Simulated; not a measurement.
**InSe/InSe (GaSe type bilayer): the gap up the ladder of methods**

What gap does each level of theory give for InSe/InSe (GaSe type bilayer), and in what time?

Method: density functionals, hybrids and G0W0, plane waves, PAW.

### Step 1. Starting point

The cell holds 8 atoms: 4 In and 4 Se. Cell: a = 3.947 Å, b = 3.947 Å, c = 51.700 Å, α = 90.0°, β = 90.0°, γ = 120.0°. It derives from In1Se1. Regions: layer 1 (InSe), 4 atoms (2 In and 2 Se); layer 2 (InSe), 4 atoms (2 In and 2 Se). Vacuum lies along c.

Coordinates:

```cif
data_structure
_symmetry_space_group_name_H-M 'P 1'
_symmetry_Int_Tables_number 1
_cell_length_a 3.9471
_cell_length_b 3.9471
_cell_length_c 51.7000
_cell_angle_alpha 90.000
_cell_angle_beta 90.000
_cell_angle_gamma 120.000
_cell_volume 697.54
loop_
_atom_site_label
_atom_site_type_symbol
_atom_site_fract_x
_atom_site_fract_y
_atom_site_fract_z
_atom_site_occupancy
In1 In 0.33333 0.66667 0.44075 1
In2 In 0.33333 0.66667 0.38751 1
Se3 Se 0.66667 0.33333 0.46592 1
Se4 Se 0.66667 0.33333 0.36233 1
In5 In 0.33333 0.66667 0.61249 1
In6 In 0.33333 0.66667 0.55925 1
Se7 Se 0.66667 0.33333 0.63767 1
Se8 Se 0.66667 0.33333 0.53408 1
```

The structure was relaxed with PBEsol-D3(BJ). At the settings of the band run the largest force is still 0.06 eV/Å. The runs that relaxed it are not among those shown. The Coulomb interaction is cut off across the vacuum.

The logs state that the PAW files were generated under PBE.

### Step 2. PBEsol on the 6×6×1 mesh

Levels along a band path and on the mesh show where this functional puts the band edges.

This step: DFT, PBEsol, plane waves, PAW; PAW set soft_1.

The input, input.yaml:

```yaml
crystal:
  lattice:
    - [3.9470669109, 0.0, 0.0]
    - [-1.9735334554, 3.4182602153, 0.0]
    - [0.0, 0.0, 51.7]
  atoms:
    - { symbol: In, position: [0.3333333333, 0.6666666667, 0.4407504161] }
    - { symbol: In, position: [0.3333333333, 0.6666666667, 0.3875115262] }
    - { symbol: Se, position: [0.6666666667, 0.3333333333, 0.4659187991] }
    - { symbol: Se, position: [0.6666666667, 0.3333333333, 0.3623337815] }
    - { symbol: In, position: [0.3333333333, 0.6666666667, 0.6124884738] }
    - { symbol: In, position: [0.3333333333, 0.6666666667, 0.5592495839] }
    - { symbol: Se, position: [0.6666666667, 0.3333333333, 0.6376662185] }
    - { symbol: Se, position: [0.6666666667, 0.3333333333, 0.5340812009] }
  periodic: [true, true, false]
kpoints:
  mp_grid: { grid: [6, 6, 1] }
  band_path:
    path:
      - [0, 0, 0]
      - [0.5, 0, 0]
      - [0.3333333333333, 0.3333333333333, 0]
      - [0, 0, 0]
    npoints: 10
hamiltonian:
  xc: pbesol
  pseudopotentials: { kind: paw, paw: { folder: soft_1 }, xc_functional: pbe }
scf:
  occupations: { method: fermi_dirac, width: 0.02 }
  n_extra_bands: 6
output:
  eigenvalues: true
  forces: true
  stress: true
  write_density: true
  write_potential: true
  elf: true
  volumetric_format: npy
```

Started as:

```bash
$ dft run input.yaml --threads 2 --pin off --max-ram 92160MiB --backend cuda --events-out ev --progress --plain --runs-dir out --devices 1 --max-vram 13GiB
```

Numbers of over 12 decimals in the logs are rounded to 6 here.

The log of the run:

```text
scf.n_extra_bands = 6 over 58 filled bands (N_el = 116.0): the run solves 64 bands
GPUs: using 1 of 1 available (devices: 1).
Engine: dft, x86_64-unknown-linux-gnu
Pseudopotentials: kind: paw
Pseudopotential: In, paw, valence charge 13, recommended cutoff 420 eV (normal), soft_1/In.paw
Pseudopotential: Se, paw, valence charge 16, recommended cutoff 420 eV (normal), soft_1/Se.paw
Functional definition: PBEsol
  exchange = pbesol_x
  correlation = pbesol_c
device memory: the entry about to start is reckoned to put 4.8 GiB on a device that reports 48.8 GiB free (of which the cap on the GPU budget leaves the run 13.0 GiB)
GPU FFT provider: cuFFT
GPU libraries: cuBLAS 13.8.2, cuFFT 12.4.0, cuSOLVER 12.3.4
Crystal: 8 atoms, lattice volume = 697.542 Å³
Basis set: ecut = 420 eV, 13793 PW (Γ), exchange–correlation on 54×54×720 points (8 copies of the dense FFT grid, shifted against one another)
Bands: 64, of which v1, the nominal top of the filled ones, is band 58 counted from 1 (57 counted from 0)
Symmetry: 12 space group operations
Space group: P-6m2 (ITA 187), of the structure as read, at distance tolerance 8.9e-5 Å
k-points: 7 of 36 (time reversal used)
Non-local potential: In, projectors of the file, l = 0: 2, l = 1: 2, l = 2: 2, l = 3: 1
Non-local potential: Se, projectors of the file, l = 0: 2, l = 1: 2, l = 2: 3, l = 3: 1
PAW form: soft (Blöchl's): semilocal exchange-correlation on the pseudo side does not see the compensation charge
PAW frozen core: In, regenerated for the run's functional, and the local potential with it (the file was generated under x = pbe(κ = 0.804, μ = 0.219515), c = pbe(β = 0.066725))
PAW frozen core: Se, regenerated for the run's functional, and the local potential with it (the file was generated under x = pbe(κ = 0.804, μ = 0.219515), c = pbe(β = 0.066725))
PAW one-centre angular grid: In, 590 points (default); XC on 64 Gauss nodes
PAW one-centre angular grid: Se, 590 points (default); XC on 64 Gauss nodes
Initial density: superposition of atomic densities (neutral atoms: chi_scale 0, normalization atom)
Initial wavefunctions: pseudopotential atomic-orbital guess
GPU buffer pool allocated for 262440 grid points (all kernels)
GPU transforms: local potential and band sums: pruned to the plane-wave sphere, on 25×27×360
Functional: x = pbesol(κ = 0.804, μ = 0.123457), c = pbesol(β = 0.046)
iter 1 solved again at ethr=2.95e-3 eV; its pass at ethr=3.10e-3 eV (dr2=3.42e0 eV) is discarded
SCF iter   1: F=—  HF=-43803.387867 eV  |F-HF|=—  |Δ(HF+E_count)|=         —  Δρ=1.67e-2  dr2=3.44e0  ethr=2.95e-3  ⟨swp⟩=1.0  Hψ=2814  notcnv=0
preconditioner: auto → Resta (q_TF=auto, 2.023 Å⁻¹)  ε∞=2.0  [insulator: Δε(μ)=1.454 eV  Ē_g=12.468 eV  σ=0.020 eV  W_gap=1.00  n_scr=110 (ndim 8)  ℏωp=12.3 eV  f_vac=0.656  D(μ)=0.00/eV (n_scr^D=0)  ε∞_Penn≈2.0  vacuum switching on, ρ_ref=1.1e-2 e/Å³]
SCF iter   2: F=—  HF=-43802.583452 eV  |F-HF|=—  |Δ(HF+E_count)|=   8.04e-1  Δρ=8.24e-3  dr2=7.93e-1  ethr=2.95e-3  ⟨swp⟩=4.7  Hψ=880  notcnv=0
SCF iter   3: F=—  HF=-43802.485311 eV  |F-HF|=—  |Δ(HF+E_count)|=   9.81e-2  Δρ=4.41e-3  dr2=2.09e-1  ethr=6.84e-4  ⟨swp⟩=3.9  Hψ=887  notcnv=0  defer=14
SCF iter   4: F=—  HF=-43802.459133 eV  |F-HF|=—  |Δ(HF+E_count)|=   2.62e-2  Δρ=1.22e-3  dr2=1.39e-2  ethr=1.81e-4  ⟨swp⟩=3.6  Hψ=740  notcnv=0  defer=14
SCF iter   5: F=—  HF=-43802.462036 eV  |F-HF|=—  |Δ(HF+E_count)|=   2.90e-3  Δρ=5.31e-4  dr2=2.52e-2  ethr=1.19e-5  ⟨swp⟩=3.1  Hψ=820  notcnv=0  defer=14
SCF iter   6: F=—  HF=-43802.459749 eV  |F-HF|=—  |Δ(HF+E_count)|=   2.29e-3  Δρ=2.04e-4  dr2=8.88e-4  ethr=1.19e-5  ⟨swp⟩=2.3  Hψ=554  notcnv=0  defer=14
SCF iter   7: F=—  HF=-43802.459553 eV  |F-HF|=—  |Δ(HF+E_count)|=   1.96e-4  Δρ=7.63e-5  dr2=5.35e-5  ethr=7.65e-7  ⟨swp⟩=2.9  Hψ=744  notcnv=0  defer=14
SCF iter   8: F=—  HF=-43802.459889 eV  |F-HF|=—  |Δ(HF+E_count)|=   3.36e-4  Δρ=2.20e-5  dr2=7.02e-6  ethr=4.61e-8  ⟨swp⟩=3.3  Hψ=880  notcnv=0  defer=14
SCF iter   9: F=—  HF=-43802.459890 eV  |F-HF|=—  |Δ(HF+E_count)|=   8.47e-7  Δρ=5.51e-6  dr2=4.21e-7  ethr=6.05e-9  ⟨swp⟩=3.0  Hψ=805  notcnv=0  defer=14
SCF iter  10: F=-43802.459890 eV  HF=-43802.459890 eV  |F-HF|=1.45e-8  |Δ(HF+E_count)|=   1.29e-7  Δρ=1.98e-6  dr2=3.65e-8  ethr=8.62e-11  ⟨swp⟩=23.1  Hψ=5029  notcnv=0
SCF 1 converged in 10 iterations: F = -43802.459890 eV  dr2 = 3.65e-8
[...]
device memory: the entry about to start is reckoned to put 3.5 GiB on a device that reports 48.7 GiB free (of which the cap on the GPU budget leaves the run 13.0 GiB)
NSCF: frozen V_eff on 31 k-points
SCF converged after 10 iterations
Free energy (F): -43802.459890 eV
Harris-Foulkes:  -43802.459890 eV  (|F-HF|=1.45e-8)
Internal energy: -43802.459890 eV  (E = F + TS)
E sigma→0 (E₀):  -43802.459890 eV
Fermi energy:    -5.045391 eV
--- Per-component energies (eV) ---
  E_band       = -3275.808134
  E_kinetic    = 1320.025841
  E_local      = -665755.294045  (includes V_loc(G=0)·N_el)
  E_nonlocal   = -96.673977
  E_hartree    = 331921.442985
  E_xc         = -904.542722
  E_vxc        = -719.096837  (∫ρ·V_xc dr)
  E_paw        = -24898.079964  (= ΣΔE_a)
  E_vpaw       = -1867.640286  (= ΣTr[D̂ρ^β])
  E_aug_tail   = -0.000881  (compensation charges beyond the density's cutoff)
  E_ewald      = 314605.685453
  E_core_change = 4.977421  (= ΣΔE_core)
  E_smearing   = -0.000000  (= −TS)
  E_closure    = -0.000000  (closes the sum)
  Σ components = -43802.459890   (vs F -43802.459890, Δ=0.00e0)
--- Forces (eV/Å), atoms counted from 1 ---
  atom   1  In     0.00000000     0.00000000    -0.02096317
  atom   2  In     0.00000000     0.00000000    -0.04502900
  atom   3  Se    -0.00000000    -0.00000000    -0.00810158
  atom   4  Se    -0.00000000    -0.00000000    -0.06402817
  atom   5  In     0.00000000     0.00000000     0.04502900
  atom   6  In     0.00000000    -0.00000000     0.02096317
  atom   7  Se    -0.00000000    -0.00000000     0.06402817
  atom   8  Se    -0.00000000    -0.00000000     0.00810158
  max |Σ_I F_I| component: 2.26e-17 eV/Å
--- 2D stress c σ (N/m, compression-positive) ---
        2.330364      -0.000000       0.000000
       -0.000000       2.330364       0.000000
        0.000000       0.000000       0.000000
  P = ½ c Tr σ = 2.3304 N/m
--- Band table (eV; the first three rows and the last of 7) ---
  k-point 0: bands = [... 54 lower, -6.3112, -6.2698, -6.2698, -5.7860, -4.3978, -3.8948, -3.1081, -2.9746, ... 2 higher]
  k-point 1: bands = [... 54 lower, -6.6161, -6.5677, -6.3450, -5.7290, -3.4029, -3.0523, -2.4696, -2.3339, ... 2 higher]
  k-point 2: bands = [... 54 lower, -7.1251, -7.0704, -6.5720, -6.1763, -3.6783, -3.4004, -3.3434, -3.0595, ... 2 higher]
  k-point 6: bands = [... 54 lower, -7.5070, -7.2112, -7.1119, -6.9871, -3.6739, -3.4882, -2.9019, -2.6146, ... 2 higher]
```

It took 9 s on 1 × NVIDIA H100 80GB HBM3 (shared by 6 runs) with 2 threads of AMD EPYC 7R13 (Zen 3), shared host; peak memory 1.3 GiB.

Reading the cycles: dr2 is the Hartree energy of the density residual (eV), the measure of convergence; HF is the Harris–Foulkes estimate of the energy, which meets the free energy F at convergence.

Numbers from this step:

* filled bands: 58
* gap: 1.326 eV
* valence top at: k = (0.150, 0.000, 0.000)
* conduction bottom at: Γ
* least direct gap: 1.388 eV
* cell height: 51.70 Å
* thickness between outer atoms: 14.23 Å
* ionisation potential (top face): 5.724 eV
* electron affinity (top face): 4.398 eV

Over mesh and path the gap is 1.326 eV, from k = (0.150, 0.000, 0.000) to k = Γ. The least direct gap found is 1.388 eV, at k = Γ. On the 6×6×1 mesh alone the same run gives 1.331 eV, so that mesh misses an edge of PBEsol: 1.331 − 1.326 = +0.005 eV.

### Step 3. PBEsol+SOC on the 6×6×1 mesh

This run has two-component orbitals with spin-orbit coupling.

This step: DFT, PBEsol with spin-orbit coupling, plane waves, PAW; PAW set soft_1.

Edit input.yaml of step 2 so:

```diff
@@ -19,13 +19,16 @@
     path:
-      - [0, 0, 0]
-      - [0.5, 0, 0]
-      - [0.3333333333333, 0.3333333333333, 0]
-      - [0, 0, 0]
-    npoints: 10
+      - [0.0, 0.0, 0.0]
+      - [0.5, 0.0, 0.0]
+      - [0.3333333333, 0.3333333333, 0.0]
+      - [0.15, 0.0, 0.0]
+    npoints: 1
 hamiltonian:
   xc: pbesol
-  pseudopotentials: { kind: paw, paw: { folder: soft_1 }, xc_functional: pbe }
+  pseudopotentials: { kind: paw_fr, paw: { folder: soft_1 }, xc_functional: pbe }
 scf:
-  occupations: { method: fermi_dirac, width: 0.02 }
-  n_extra_bands: 6
+  occupations: { method: fixed }
+  n_extra_bands: 12
+magnetization:
+  noncollinear: true
+  spin_orbit: true
 output:
@@ -34,5 +37 @@
   stress: true
-  write_density: true
-  write_potential: true
-  elf: true
-  volumetric_format: npy
```

The log of the run:

```text
[...]
GPUs: using 1 of 1 available (devices: 1).
[...]
non-collinear run that drives no moment, with spin-orbit: no starting moment large enough to seed its density (crystal.atoms[].spin), no starting occupations that ask for one, no magnetisation constraint and no magnetic field, so the semilocal B_xc is pinned to zero
[...]
GPU FFT provider: cuFFT
GPU libraries: cuBLAS 13.8.2, cuFFT 12.4.0, cuSOLVER 12.3.4
Crystal: 8 atoms, lattice volume = 697.542 Å³
Basis set: ecut = 420 eV, 13793 PW (Γ), exchange–correlation on 54×54×720 points (8 copies of the dense FFT grid, shifted against one another)
Bands: 128, of which v1, the nominal top of the filled ones, is band 116 counted from 1 (115 counted from 0)
Symmetry: 12 space group operations + 12 with time reversal
[...]
k-points: 7 of 36 (time reversal used)
[...]
atom   4  Se    -0.00000000    -0.00000000    -0.05993974
  atom   5  In     0.00000000     0.00000000     0.03941382
  atom   6  In     0.00000000     0.00000000     0.02628356
  atom   7  Se     0.00000000    -0.00000000     0.05993974
  atom   8  Se    -0.00000000    -0.00000000     0.01273517
  max |Σ_I F_I| component: 2.86e-17 eV/Å
--- 2D stress c σ (N/m, compression-positive) ---
        2.274192      -0.000000       0.000000
       -0.000000       2.274192       0.000000
        0.000000       0.000000       0.000000
  P = ½ c Tr σ = 2.2742 N/m
--- Band table (eV; the first three rows and the last of 7) ---
  k-point 0: bands = [... 112 lower, -6.1198, -6.1198, -5.7347, -5.7347, -4.3883, -4.3883, -3.8866, -3.8866, ... 8 higher]
  k-point 1: bands = [... 112 lower, -6.2866, -6.2866, -5.7080, -5.7080, -3.3938, -3.3938, -3.0462, -3.0462, ... 8 higher]
  k-point 2: bands = [... 112 lower, -6.5449, -6.5449, -6.1614, -6.1614, -3.6759, -3.6759, -3.4054, -3.4054, ... 8 higher]
  k-point 6: bands = [... 112 lower, -7.1589, -7.0622, -7.0141, -6.9563, -3.6837, -3.6506, -3.4893, -3.4730, ... 8 higher]
[key lines of the parts left out:]
SCF converged after 11 iterations
Magnetization: |M| = 0.0000 μB,  M = (+0.0000, +0.0000, +0.0000) μB
Free energy (F): -43810.595871 eV
Fermi energy:    -5.708050 eV
```

Wall time 9 s (1 × NVIDIA H100 80GB HBM3 (shared by 6 runs) with 2 threads); peak memory 1.4 GiB; 11 s of CPU time.

Numbers from this step:

| Property | Result |
| --- | --- |
| gap | 1.313 eV |
| valence top at | k = (0.150, 0.000, 0.000) |
| conduction bottom at | Γ |
| least direct gap | 1.346 eV |
| cell height | 51.70 Å |
| thickness between outer atoms | 14.23 Å |
| ionisation potential (top face) | 5.701 eV |
| electron affinity (top face) | 4.388 eV |

Over mesh and listed points the gap is 1.313 eV, from k = (0.150, 0.000, 0.000) to k = Γ. The least direct gap found is 1.346 eV, at k = Γ. On the 6×6×1 mesh alone the same run gives 1.320 eV, so that mesh misses an edge of PBEsol+SOC: 1.320 − 1.313 = +0.007 eV. PBEsol+SOC against PBEsol: 1.313 − 1.326 = −0.013 eV, with the same mesh, set of files (read in its fully relativistic form for the spin-orbit run) and cutoff, and both edges at the same k points. The spin-orbit run sees mesh and listed points alone, so its gap is an upper bound: the coupling can move an edge off these points, the more so as this crystal has no centre of inversion, and the change over the zone, its sign included where it is small, is not known.

### Step 4. HSE06 on the 6×6×1 mesh

HSE06 mixes in a quarter of exact exchange at short range.

This step: DFT, HSE06, plane waves, PAW; PAW set soft_1.

Edit input.yaml of step 3 so:

```diff
@@ -25,13 +25,8 @@
 hamiltonian:
-  xc: pbesol
-  pseudopotentials: { kind: paw_fr, paw: { folder: soft_1 }, xc_functional: pbe }
+  xc: hse06
+  pseudopotentials: { kind: paw, paw: { folder: soft_1 } }
 scf:
   occupations: { method: fixed }
-  n_extra_bands: 12
-magnetization:
-  noncollinear: true
-  spin_orbit: true
+  n_extra_bands: 6
 output:
   eigenvalues: true
-  forces: true
-  stress: true
```

The log of the run:

```text
[...]
GPUs: using 1 of 1 available (devices: 1).
[...]
davidson cushion auto → on  (no smearing: the cushion is to keep the highest requested band from converging to the state above it; pin scf.eigensolver.cushion to override)
[...]
GPU FFT provider: cuFFT
GPU libraries: cuBLAS 13.8.2, cuFFT 12.4.0, cuSOLVER 12.3.4
Crystal: 8 atoms, lattice volume = 697.542 Å³
Basis set: ecut = 420 eV, 13793 PW (Γ)
[...]
k-point 0: bands = [... 54 lower, -6.9037, -6.8621, -6.8621, -6.2613, -4.0406, -3.5518, -2.6846, -2.5344, ... 2 higher]
  k-point 1: bands = [... 54 lower, -7.2320, -7.1828, -6.8771, -6.2279, -3.0295, -2.6717, -2.1152, -1.9644, ... 2 higher]
  k-point 2: bands = [... 54 lower, -7.7851, -7.7290, -7.1216, -6.6951, -3.4557, -3.1740, -2.9575, -2.6682, ... 2 higher]
  k-point 6: bands = [... 54 lower, -8.2172, -7.7839, -7.6870, -7.6457, -3.5398, -3.3543, -2.4903, -2.1781, ... 2 higher]
  the weakly bound empty levels are not read free of the cell's end (exact_exchange)
[key lines of the parts left out:]
Free energy (F): -44294.067810 eV
Fermi energy:    -6.227914 eV
```

It took 89 s on 1 × NVIDIA H100 80GB HBM3 (shared by 6 runs) with 2 threads; peak memory 2.5 GiB; 2.2 min of CPU time.

Numbers from this step:

| Property | Result |
| --- | --- |
| gap | 2.180 eV |
| valence top at | k = (0.150, 0.000, 0.000) |
| conduction bottom at | Γ |
| least direct gap | 2.221 eV |
| ionisation potential (top face) | 6.221 eV |
| electron affinity (top face) | 4.041 eV |
| exact-exchange fraction | 0.25 |

Over mesh and listed points the gap is 2.180 eV, from k = (0.150, 0.000, 0.000) to k = Γ. The least direct gap found is 2.221 eV, at k = Γ. On the 6×6×1 mesh alone the same run gives 2.187 eV, so that mesh misses an edge of HSE06: 2.187 − 2.180 = +0.007 eV. HSE06 against PBEsol: 2.180 − 1.326 = +0.854 eV, with the same mesh, files and cutoff, and both edges at the same k points.

(Continued in part 2 of 2.)

[Paths, hosts, dates, memory and timing lines, banners, echoed tables and standing remarks are left out of the program output.]

[Logs are printed without paths, hosts, clocks, repeated set-up lines and the standing remarks that a program may print on its own settings, such as how far it seeks lower states.]

[Runs of the session that timed out or met a known fault of the program may be left out.]

[Cells called generated may have been cut or substituted from an entry of the Crystallography Open Database or the Materials Project.]

[Hosts, paths, dates, database ids (printed as entryN), source tags and the programs' standing remarks are cut or masked in the printed files.]
